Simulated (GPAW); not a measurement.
## Ti K ELNES/XANES of TiO2 (Rutile, P4_2/mnm) from DFT

What does one-electron theory with a core hole give for the Ti K edge of TiO2 (Rutile, P4_2/mnm)?

Main program and level: GPAW 26.7.0; X-ray absorption from dipole matrix elements to empty bands, plane-wave PAW PBE.

## (1) Starting point

The structure is tetragonal, space group P4_2/mnm (No. 136). Conventional cell: a = 4.592 Å, b = 4.592 Å, c = 2.957 Å, α = 90.00°, β = 90.00°, γ = 90.00°. Nearest to Ti lie 6 O at 1.95 to 1.98 Å. Nearest to O lie 3 Ti at 1.95 to 1.98 Å. Farther neighbours and most contacts between anions are not listed.

As a file:

```xyz
6
Lattice="4.5922 0.0000 0.0000 0.0000 4.5922 0.0000 0.0000 0.0000 2.9574" Properties=species:S:1:pos:R:3 pbc="T T T"
Ti    2.2961    2.2961    1.4787
Ti    0.0000    0.0000    0.0000
O     3.6965    0.8957    1.4787
O     3.1918    3.1918    0.0000
O     0.8957    3.6965    1.4787
O     1.4004    1.4004    0.0000
```

## (2) Ground state of the crystal

A plain self-consistent run shows whether there is a gap, which decides the set-up of the core-hole run.

scf.py

```python
import numpy as np
from ase import Atoms
from ase.parallel import parprint, paropen
from gpaw import GPAW, PW, FermiDirac, Mixer, MixerDif, setup_paths
from gpaw.test import gen
setup_paths.insert(0, '.')
gen('Ti', name='nch1s', xcname='PBE', corehole=(1, 0, 0), write_xml=True)
from gpaw.mpi import world
world.barrier()

atoms = Atoms('Ti2O4',
    cell=[[4.5922, 0, 0],
     [0, 4.5922, 0],
     [0, 0, 2.9574]],
    scaled_positions=[[0.5, 0.5, 0.5],
     [0, 0, 0],
     [0.80496, 0.19504, 0.5],
     [0.69504, 0.69504, 0],
     [0.19504, 0.80496, 0.5],
     [0.30496, 0.30496, 0]],
    pbc=True)
atoms.calc = calc = GPAW(legacy_gpaw=True, mode=PW(500), xc='PBE', setups={0: 'nch1s'},
    kpts={'size': (6, 6, 8), 'gamma': True}, occupations=FermiDirac(0.05),
    charge=0, mixer=Mixer(0.1, 5, 50), maxiter=150,
    convergence={'density': 0.0001}, txt='scf.txt')
energy = atoms.get_potential_energy() + calc.get_reference_energy()
ef = calc.get_fermi_level()
out = dict(energy=energy, fermi=ef, forces=atoms.get_forces().tolist())
parprint(f'all-electron energy {energy:.4f} eV, Fermi level {ef:.4f} eV')
ev = np.array([[calc.get_eigenvalues(k, s) for k in range(len(calc.get_ibz_k_points()))] for s in range(calc.get_number_of_spins())])
out['homo'], out['lumo'], out['counts'] = ev[ev < ef].max(), ev[ev > ef].min(), sorted(set((ev < ef).sum((0, 2)).tolist()))
out['filled'] = (ev[:, 0] < ef).sum(1).tolist()
import json
with paropen('out.json', 'w') as f:
    json.dump(out, f)
```

Started as:

```bash
$ OMP_NUM_THREADS=1 mpirun -n 2 gpaw python scf.py
```

Numbers of over 12 decimals in the logs are rounded to 6 here.

Output:

```text
Input parameters:
  convergence: {density: 0.0001}
  kpts: {gamma: True,
         size: (6, 6, 8)}
  maxiter: 150
  mixer: {backend: pulay,
          beta: 0.1,
          method: separate,
          nmaxold: 5,
          weight: 50}
  mode: {ecut: 500.0,
         name: pw}
  occupations: {fixmagmom: False,
                name: fermi-dirac,
                width: 0.05}
  setups: {0: nch1s}
  xc: PBE

Initialize ...

[... PAW data sets ...]

Reference energy: -54611.438235  # eV

Spin-paired calculation

[... convergence settings ...]
Symmetries present (total): 8
  [... symmetry matrices ...]

288 k-points: 6 x 6 x 8 Monkhorst-Pack grid + [1/12,1/12,1/16]
65 k-points in the irreducible part of the Brillouin zone
       k-points in crystal coordinates                weights
   0:     0.00000000    0.00000000    0.00000000          1/288
   1:     0.00000000    0.00000000    0.12500000          2/288
   2:     0.00000000    0.00000000    0.25000000          2/288
   3:     0.00000000    0.00000000    0.37500000          2/288
   4:     0.00000000    0.00000000    0.50000000          1/288
   5:     0.16666667   -0.16666667    0.00000000          2/288
   6:     0.16666667   -0.16666667    0.12500000          4/288
   7:     0.16666667   -0.16666667    0.25000000          4/288
   8:     0.16666667   -0.16666667    0.37500000          4/288
   9:     0.16666667   -0.16666667    0.50000000          2/288
          ...
  64:     0.50000000    0.50000000    0.50000000          1/288

Wave functions: Plane wave expansion
  Cutoff energy: 500.000 eV
  Number of coefficients (min, max): 1556, 1612
  Pulay-stress correction: 0.000000 eV/Ang^3 (de/decut=0.000000)
  Using FFTW library
  Wavefunction extrapolation:
    Improved wavefunction reuse through dual PAW basis

Occupation numbers: Fermi-Dirac:
  width: 0.0500  # eV

Eigensolver
   Davidson(niter=2)

Densities:
  Coarse grid: 24*24*16 grid
  Fine grid: 48*48*32 grid
  Total Charge: 0.000000

Density mixing:
  Method: separate
  Backend: pulay
  Linear mixing parameter: 0.1
  old densities: 5
  Width of damping distribution: 1.1
  Damping of long wavelength oscillations: 50

[... Hamiltonian set-up ...]
Number of atoms: 6
Number of atomic orbitals: 42
Number of bands in calculation: 33
Number of valence electrons: 48
Bands to converge: occupied

... initialized

Initializing position-dependent things.

Density initialized from atomic densities
Creating initial wave functions:
  33 bands from LCAO basis set

Positions:
   0 Ti     2.296100    2.296100    1.478700    ( 0.0000,  0.0000,  0.0000)
   1 Ti     0.000000    0.000000    0.000000    ( 0.0000,  0.0000,  0.0000)
   2 O      3.696537    0.895663    1.478700    ( 0.0000,  0.0000,  0.0000)
   3 O      3.191763    3.191763    0.000000    ( 0.0000,  0.0000,  0.0000)
   4 O      0.895663    3.696537    1.478700    ( 0.0000,  0.0000,  0.0000)
   5 O      1.400437    1.400437    0.000000    ( 0.0000,  0.0000,  0.0000)

Unit cell:
           periodic     x           y           z      points  spacing
  1. axis:    yes    4.592200    0.000000    0.000000    24     0.1913
  2. axis:    yes    0.000000    4.592200    0.000000    24     0.1913
  3. axis:    yes    0.000000    0.000000    2.957400    16     0.1848

  Lengths:   4.592200   4.592200   2.957400
  Angles:   90.000000  90.000000  90.000000

Effective grid spacing dv^(1/3) = 0.1891

iter:   1   -59.203091
iter:   2   -53.935312   -0.98  -0.90
iter:   3   -50.553708   -0.07  -1.02
iter:   4   -50.485390   -1.28  -1.43
iter:   5   -51.002751   -1.78  -1.38
iter:   6   -50.433801   -1.09  -1.48
iter:   7   -50.426207   -2.08  -2.28
iter:   8   -50.436765c  -2.12  -2.31
iter:   9   -50.424157c  -3.34  -2.39
iter:  10   -50.425425c  -3.73  -2.90
iter:  11   -50.424197c  -3.70  -2.80
iter:  12   -50.424014c  -5.02  -3.34
iter:  13   -50.424001c  -5.92  -3.76
iter:  14   -50.424001c  -6.26  -4.06c
iter:  15   -50.424001c  -7.15  -4.23c
iter:  16   -50.424001c  -7.29  -4.33c
iter:  17   -50.424001c  -8.15c -4.87c

Converged after 17 iterations.

Dipole moment: (0.000000, 0.000000, -0.000000) |e|*Ang

Energy contributions relative to reference atoms: (reference = -54611.438235)

Kinetic:        +50.499710
Potential:      -57.816729
External:        +0.000000
XC:             -43.558925
Entropy (-ST):   -0.000000
Local:           +0.451944
SIC:             +0.000000
--------------------------
Free energy:    -50.424001
Extrapolated:   -50.424001

Showing only first 2 kpts
 Kpt  Band  Eigenvalues  Occupancy
  0    22      5.24472    2.00000
  0    23      5.68386    2.00000
  0    24      7.57006    0.00000
  0    25      7.87522    0.00000

  1    22      4.92609    2.00000
  1    23      5.58407    2.00000
  1    24      7.93799    0.00000
  1    25      8.00279    0.00000

Fermi level: 6.58731

Gap: 1.886 eV
Transition (v -> c):
  (s=0, k=0, n=23, [0.00, 0.00, 0.00]) -> (s=0, k=0, n=24, [0.00, 0.00, 0.00])
No difference between direct/indirect transitions

Forces in eV/Ang:
  0 Ti    0.00000    0.00000    0.00000
  1 Ti   -0.00000   -0.00000    0.00000
  2 O    -0.09881    0.09881    0.00000
  3 O     0.09846    0.09846    0.00000
  4 O     0.09881   -0.09881    0.00000
  5 O    -0.09846   -0.09846    0.00000
Scalar-relativistic atomic PBE calculation for Ti (Titanium, Z=22)
Core hole in 1s state (1s occupation: 2.0)
600 radial gridpoints.
|------------------------------------------------|
|------------------------------------------------|
[... the atom generator's iteration count ...]

Energy contributions:
-------------------------
Kinetic:     +860.511654
XC:           -41.917692
Potential:  -1672.060769
-------------------------
Total:       -853.466807

state      eigenvalue         ekin         rmax
-----------------------------------------------
1s^2.0 :  -178.884102   236.117456        0.046
2s^2.0 :   -19.728922    40.906723        0.269
2p^6.0 :   -16.326572    39.665249        0.220
3s^2.0 :    -2.301366     8.380954        0.869
3p^6.0 :    -1.428160     7.112963        0.902
3d^2.0 :    -0.156485     3.683416        0.981
4s^2.0 :    -0.164137     0.832643        2.921
4p^0.0 :    -0.053893     0.437167        3.813
-----------------------------------------------
(units: Bohr and Hartree)

Generating PAW setup
Kinetic energy of the core from tauc = 796.397006
Cutoffs:
rc(s)=2.400
rc(p)=2.000
rc(d)=2.000
rc(vbar)=1.800
rc(comp)=2.300
rc(nct)=2.400

Kinetic energy of the core states: 792.039849
Charge: 0.0
Core electrons: 10.0
Valence electrons: 12.0
Pseudo-core charge: 0.000001
Shape function alpha=1.890
Pseudo-electron charge 6.356241
state    eigenvalue         norm
--------------------------------
3s(2) :    -2.301366     0.296262
4s(2) :    -0.164137     0.992018
3p(6) :    -1.428160     0.433832
4p(0) :    -0.053893     0.982293
3d(2) :    -0.156485     0.588344
*d    :     0.843515
--------------------------------

Diagonalizing with gridspacing h=0.050

state   all-electron     PAW
-------------------------------
3s:      -2.301366    -2.301666
3p:      -1.428160    -1.428851
3d:      -0.156485    -0.156983
*f:                    0.063889
-------------------------------
all-electron energy -54661.8622 eV, Fermi level 6.5873 eV
```

Elapsed: 45 s, on 2 MPI ranks of Intel Xeon Platinum 8259CL at 2.50GHz (Skylake/Cascade Lake), shared host; peak memory 0.24 GiB; 90 s of CPU time.

The mesh shows a gap of 1.89 eV, so the hole is first treated in a charged cell, without the excited electron.

## (3) Spectrum without a core hole, Ti atom 1

This cheap baseline ignores the attraction of the hole: it shows the absorber's empty states as they are in the ground state. The data set with a hole of occupation 0 only carries the core orbital.

The absorber has 4 O at 1.95 Å and 2 O at 1.98 Å (octahedral, site symmetry mmm).

xas.py

```python
import numpy as np
from ase import Atoms
from ase.parallel import parprint, paropen
from gpaw import GPAW, PW, FermiDirac, Mixer, MixerDif, setup_paths
from gpaw.test import gen
setup_paths.insert(0, '.')
gen('Ti', name='nch1s', xcname='PBE', corehole=(1, 0, 0), write_xml=True)
from gpaw.mpi import world
world.barrier()

atoms = Atoms('Ti2O4',
    cell=[[4.5922, 0, 0],
     [0, 4.5922, 0],
     [0, 0, 2.9574]],
    scaled_positions=[[0.5, 0.5, 0.5],
     [0, 0, 0],
     [0.80496, 0.19504, 0.5],
     [0.69504, 0.69504, 0],
     [0.19504, 0.80496, 0.5],
     [0.30496, 0.30496, 0]],
    pbc=True)
atoms.calc = calc = GPAW(legacy_gpaw=True, mode=PW(500), xc='PBE', setups={0: 'nch1s'},
    kpts={'size': (6, 6, 8), 'gamma': True}, occupations=FermiDirac(0.02),
    charge=0, mixer=Mixer(0.1, 5, 50), maxiter=150,
    convergence={'density': 0.0001}, txt='scf.txt')
energy = atoms.get_potential_energy() + calc.get_reference_energy()
ef = calc.get_fermi_level()
out = dict(energy=energy, fermi=ef, forces=atoms.get_forces().tolist())
parprint(f'all-electron energy {energy:.4f} eV, Fermi level {ef:.4f} eV')
ev = np.array([[calc.get_eigenvalues(k, s) for k in range(len(calc.get_ibz_k_points()))] for s in range(calc.get_number_of_spins())])
out['homo'], out['lumo'], out['counts'] = ev[ev < ef].max(), ev[ev > ef].min(), sorted(set((ev < ef).sum((0, 2)).tolist()))
out['filled'] = (ev[:, 0] < ef).sum(1).tolist()

from ase.units import Ha
from gpaw.xas import dipole_matrix_elements
nb = int(calc.get_number_of_electrons() / 2) + 50
top, nb = nb, nb + 8 + nb // 12
nscf = calc.fixed_density(kpts={'size': (4, 4, 6), 'gamma': True}, nbands=nb,
    convergence={'bands': top, 'eigenstates': 1e-5}, maxiter=60, txt='nscf.txt')
cell = atoms.cell.array
ops = [cell.T @ U.T @ np.linalg.inv(cell.T) for U in nscf.wfs.kd.symmetry.op_scc]
filled = [24]  # bands filled in the ground state, by spin
E = np.arange(-25, 34, 0.1)
fwhm = np.interp(E, [4, 25], [0.94, 3.5])
Y, X, zero, highest = 0, 0, 1e9, 1e9
for spin in range(nscf.get_number_of_spins()):
    wfs = nscf.wfs
    A = dipole_matrix_elements(wfs.setups[0])
    eps = np.zeros((wfs.kd.nibzkpts, nb))
    d = np.zeros((3, A.shape[1], wfs.kd.nibzkpts, nb), complex)
    for kpt in wfs.kpt_u:
        if kpt.s == spin and 0 in kpt.P_ani:
            eps[kpt.k] = kpt.eps_n * Ha
            d[:, :, kpt.k] = (kpt.weight * wfs.nspins / 2) ** 0.5 * np.inner(A, kpt.P_ani[0])
    world.sum(eps)
    world.sum(d)
    T = np.einsum('amkn,bmkn->abkn', d, d.conj()).real
    T = sum(np.einsum('ai,ijkn,bj->abkn', R, T, R) for R in ops) / len(ops)
    empty = np.ones_like(eps, bool) & (np.arange(nb) >= filled[spin])
    zero, highest = min(zero, eps[empty].min()), min(highest, eps[:, top - 1].min())
    lines = [(eps, T, empty)] if spin == 0 else lines + [(eps, T, empty)]
for eps, T, empty in lines:
    f = np.einsum('aakn->akn', T).reshape(3, -1)
    x = eps.ravel() - zero
    w = np.interp(x, E, fwhm) / 2.35482
    g = np.exp(-0.5 * ((E[:, None] - x) / w) ** 2) / (w * (2 * np.pi) ** 0.5)
    Y = Y + (f * empty.ravel()) @ g.T
    X = X + (f * ~empty.ravel()) @ g.T
out.update(E=E.round(2).tolist(), xas=Y.tolist(), xes=X.tolist(), zero=zero, valid=highest - zero, nk=len(eps), nb=nb)
for i in range(0, len(E), 10):
    parprint(f'{E[i]:7.2f}', *(f'{v:10.3e}' for v in Y[:, i]))
import json
with paropen('out.json', 'w') as f:
    json.dump(out, f)
```

Started as:

```bash
$ OMP_NUM_THREADS=1 mpirun -n 2 gpaw python xas.py
```

Output:

```text
Input parameters:
  convergence: {density: 0.0001}
  kpts: {gamma: True,
         size: (6, 6, 8)}
  maxiter: 150
  mixer: {backend: pulay,
          beta: 0.1,
          method: separate,
          nmaxold: 5,
          weight: 50}
  mode: {ecut: 500.0,
         name: pw}
  occupations: {fixmagmom: False,
                name: fermi-dirac,
                width: 0.02}
  setups: {0: nch1s}
  xc: PBE

Initialize ...

[...]
*d    :     0.843515
--------------------------------

Diagonalizing with gridspacing h=0.050

state   all-electron     PAW
-------------------------------
3s:      -2.301366    -2.301666
3p:      -1.428160    -1.428851
3d:      -0.156485    -0.156983
*f:                    0.063889
-------------------------------
all-electron energy -54661.8622 eV, Fermi level 6.2404 eV
[...]
32.00  5.646e-07  5.646e-07  6.477e-07
  33.00  6.465e-07  6.465e-07  7.952e-07
[key lines of the parts left out:]
Converged after 17 iterations.
Dipole moment: (0.000000, -0.000000, -0.000000) |e|*Ang
Free energy:    -50.424001
Fermi level: 6.24042
```

The job ended after 71 s (2 MPI ranks; peak memory 0.31 GiB).

The Ti K spectrum, Ti atom 1, no core hole (energy from the lowest empty level; intensity scaled to a mean of 1 over the first 20 eV; polarised curves are means over the symmetry-equivalent atoms):

```csv
E (eV),isotropic,ε ⊥ c,ε ∥ c
-2.0,0.00,0.00,0.00
-1.4,0.00,0.00,0.00
-0.8,0.00,0.00,0.00
-0.2,0.04,0.05,0.02
0.4,0.22,0.23,0.21
1.0,0.42,0.33,0.60
1.6,0.27,0.22,0.37
2.2,0.07,0.08,0.05
2.8,0.09,0.07,0.13
3.4,0.27,0.19,0.42
4.0,0.38,0.31,0.51
4.6,0.25,0.23,0.30
5.2,0.09,0.07,0.13
5.8,0.02,0.01,0.03
6.4,0.02,0.02,0.01
7.0,0.05,0.05,0.03
7.6,0.10,0.12,0.06
8.2,0.21,0.26,0.12
8.8,0.43,0.54,0.21
9.4,0.71,0.91,0.31
10.0,0.91,1.18,0.39
10.6,0.95,1.21,0.44
11.2,0.92,1.11,0.53
11.8,0.93,1.04,0.69
12.4,0.99,1.07,0.82
13.0,1.06,1.15,0.88
13.6,1.12,1.20,0.97
14.2,1.24,1.29,1.13
14.8,1.55,1.64,1.35
15.4,2.04,2.25,1.62
16.0,2.50,2.81,1.87
16.6,2.70,3.03,2.06
17.2,2.65,2.88,2.20
17.8,2.51,2.58,2.35
18.4,2.40,2.32,2.55
19.0,2.39,2.20,2.78
19.6,2.50,2.24,3.03
20.2,2.67,2.39,3.23
20.8,2.84,2.60,3.33
21.4,2.94,2.77,3.28
22.0,2.93,2.86,3.08
22.6,2.82,2.85,2.77
23.2,2.66,2.76,2.44
23.8,2.45,2.60,2.15
24.4,2.20,2.34,1.92
25.0,1.93,2.02,1.74
25.6,1.66,1.70,1.60
26.2,1.45,1.42,1.50
26.8,1.30,1.23,1.45
27.4,1.23,1.13,1.44
28.0,1.21,1.08,1.46
28.6,1.23,1.09,1.50
29.2,1.28,1.16,1.54
29.8,1.37,1.26,1.58
30.4,1.48,1.40,1.64
31.0,1.62,1.55,1.75
31.6,1.80,1.72,1.94
```

Main maxima below 30 eV (height): 1.1 eV (0.42), 4.0 eV (0.38), 16.7 eV (2.71) and 21.6 eV (2.95). A K edge sees empty p states. The first eV above the zero hold little dipole weight, as the lowest empty bands are of d character; the main edge, of 4p character, rises through 0.6 near 9 eV above the zero.

The same matrix elements for filled bands give the Ti K emission of Ti atom 1 (ground-state approximation; energy from the lowest empty level, largest value 1):

| E (eV) | emission |
| --- | --- |
| -24.00 | 0.00 |
| -23.25 | 0.00 |
| -22.50 | 0.00 |
| -21.75 | 0.00 |
| -21.00 | 0.00 |
| -20.25 | 0.02 |
| -19.50 | 0.24 |
| -18.75 | 0.92 |
| -18.00 | 0.43 |
| -17.25 | 0.01 |
| -16.50 | 0.00 |
| -15.75 | 0.00 |
| -15.00 | 0.00 |
| -14.25 | 0.00 |
| -13.50 | 0.00 |
| -12.75 | 0.00 |
| -12.00 | 0.00 |
| -11.25 | 0.00 |
| -10.50 | 0.00 |
| -9.75 | 0.00 |
| -9.00 | 0.00 |
| -8.25 | 0.00 |
| -7.50 | 0.07 |
| -6.75 | 0.40 |
| -6.00 | 0.45 |
| -5.25 | 0.35 |
| -4.50 | 0.64 |
| -3.75 | 0.58 |
| -3.00 | 0.27 |
| -2.25 | 0.05 |
| -1.50 | 0.00 |
| -0.75 | 0.00 |
| 0.00 | 0.00 |
| 0.75 | 0.00 |
| 1.50 | 0.00 |
| 2.25 | 0.00 |
| 3.00 | 0.00 |

Emission maxima: -18.6 eV (1.00), -6.4 eV (0.53) and -4.2 eV (0.70).

## (4) Reference energy of the supercell

The photon energy needs a difference of total energies, so the cell and mesh of the coming hole run are first run without a hole.

Changes to scf.py since step 2:

```diff
@@ -10,15 +10,21 @@
 
-atoms = Atoms('Ti2O4',
-    cell=[[4.5922, 0, 0],
-     [0, 4.5922, 0],
-     [0, 0, 2.9574]],
-    scaled_positions=[[0.5, 0.5, 0.5],
+atoms = Atoms('Ti4O8',
+    cell=[[4.5922, 0, 2.9574],
+     [0, 4.5922, 2.9574],
+     [-4.5922, 0, 2.9574]],
+    scaled_positions=[[0.25, 0.5, 0.75],
+     [0.75, 0.5, 0.25],
      [0, 0, 0],
-     [0.80496, 0.19504, 0.5],
-     [0.69504, 0.69504, 0],
-     [0.19504, 0.80496, 0.5],
-     [0.30496, 0.30496, 0]],
+     [0.5, 0, 0.5],
+     [0.55496, 0.19504, 0.75],
+     [0.05496, 0.19504, 0.25],
+     [0, 0.69504, 0.30496],
+     [0.5, 0.69504, 0.80496],
+     [0.94504, 0.80496, 0.75],
+     [0.44504, 0.80496, 0.25],
+     [0, 0.30496, 0.69504],
+     [0.5, 0.30496, 0.19504]],
     pbc=True)
 atoms.calc = calc = GPAW(legacy_gpaw=True, mode=PW(500), xc='PBE', setups={0: 'nch1s'},
-    kpts={'size': (6, 6, 8), 'gamma': True}, occupations=FermiDirac(0.05),
+    kpts={'size': (4, 4, 4), 'gamma': True}, occupations=FermiDirac(0.02),
     charge=0, mixer=Mixer(0.1, 5, 50), maxiter=150,
```

Started as:

```bash
$ OMP_NUM_THREADS=1 mpirun -n 2 gpaw python scf.py
```

Output:

```text
Input parameters:
  convergence: {density: 0.0001}
  kpts: {gamma: True,
         size: (4, 4, 4)}
  maxiter: 150
  mixer: {backend: pulay,
          beta: 0.1,
          method: separate,
          nmaxold: 5,
          weight: 50}
  mode: {ecut: 500.0,
         name: pw}
  occupations: {fixmagmom: False,
                name: fermi-dirac,
                width: 0.02}
  setups: {0: nch1s}
  xc: PBE

Initialize ...

[...]
4s(2) :    -0.164137     0.992018
3p(6) :    -1.428160     0.433832
4p(0) :    -0.053893     0.982293
3d(2) :    -0.156485     0.588344
*d    :     0.843515
--------------------------------

Diagonalizing with gridspacing h=0.050

state   all-electron     PAW
-------------------------------
3s:      -2.301366    -2.301666
3p:      -1.428160    -1.428851
3d:      -0.156485    -0.156983
*f:                    0.063889
-------------------------------
all-electron energy -109323.7092 eV, Fermi level 6.3940 eV
[key lines of the parts left out:]
Converged after 26 iterations.
Dipole moment: (0.000000, 0.000000, 0.000000) |e|*Ang
Free energy:   -100.833240
Fermi level: 6.39399
```

Elapsed: 95 s, on 2 MPI ranks; peak memory 0.31 GiB; 3.2 min of CPU time.

Reference energy: -109323.709 eV with the cores included.

(Continued in part 2 of 2.)

[Banner, clock and machine lines of the logs are left out without a mark of their own.]

[Logs are printed without paths, hosts, clocks, repeated set-up lines and the standing remarks that a program may print on its own settings, such as how far it seeks lower states.]

[Hosts, paths, dates, database ids (printed as entryN), source tags and the programs' standing remarks are cut or masked in the printed files.]

[Lists of maxima count a maximum above −3 eV only where it reaches 4 % of the highest in the window and stands out from its surroundings by 2 % of it (1.5 % where it reaches 55 %); shoulders and weaker maxima are passed over, and of the rest the first, up to two pre-edge ones and the few strongest are named.]
